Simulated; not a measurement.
# Gate voltage at the highest density: 2H-MoSTe monolayer

A layer charged from two gates alike needs a voltage that grows with the carrier density; the slope is e over the total capacitance.

**Method.** Plane waves with PAW datasets (the program's set soft_2), PBE-D3(BJ); isolated slab, charged sheets 5 Å from the outer atoms behind model barriers, atoms held, Fermi-Dirac smearing of 0.02585 eV. The voltage is that of the gates (their mean) against the layer's Fermi level, from the uncharged case, which has a gap of 1.15 eV.

| run | added electrons (10¹³ per cm²) | gate voltage (V) |
| --- | --- | --- |
| run 1 | 1.00 | 0.87 |
| run 2 | 3.00 | 1.58 |
| run 3 | 6.00 | 2.61 |
| run 4 | 10.00 | ? |

Q: Estimate the withheld value from the rows shown.

A least-squares line through the 3 rows shown has slope 0.3476 and intercept 0.5280; no row lies more than 0.01 V off it. The capacitance is 1.602/0.3476 = 4.61 µF/cm², against 3.54 µF/cm² for plates 5 Å apart in vacuum on both sides; it is the larger, as where the added charge has its centre outside the outer atoms (not examined here). The intercept is mostly the shift of the Fermi level from inside the gap to the band edge. At 10.00 it gives 0.3476 × 10.00 + 0.5280 = 4.00 V, beyond the rows fitted. Rounding and scatter of the rows alone allow about ±0.025 V there.

The run itself gives 3.95 V: a miss of −0.05 V, or 1.3 % of the value. The capacitance rises a little towards the highest density.

**Limits.** The gates are model sheets, not atoms, and low densities sample few k-points. Spin-orbit coupling is left out, which changes the bands of elements this heavy.

Wall times in the study that this comes from, which may hold more runs than are used here (PBE-D3(BJ), TeMoS, 3 atoms, cutoff 420 eV), all on 4 threads of Arm Neoverse V1, shared host:

| run | charge | k-mesh | wall time |
| --- | --- | --- | --- |
| cell relaxation | 0 | 12×12×1 | 26 s |
| SCF, bands and DOS | 0 | 48×48×1 | 67 s |
| SCF | -0.009586 | 48×48×1 | 79 s |
| SCF | -0.02876 | 48×48×1 | 78 s |
| SCF | -0.057518 | 48×48×1 | 74 s |
| SCF | -0.095864 | 48×48×1 | 74 s |
| SCF | +0.009586 | 48×48×1 | 83 s |
| SCF | +0.02876 | 48×48×1 | 82 s |
| SCF, bands and DOS | +0.057518 | 48×48×1 | 90 s |
| SCF, bands and DOS | +0.095864 | 48×48×1 | 84 s |
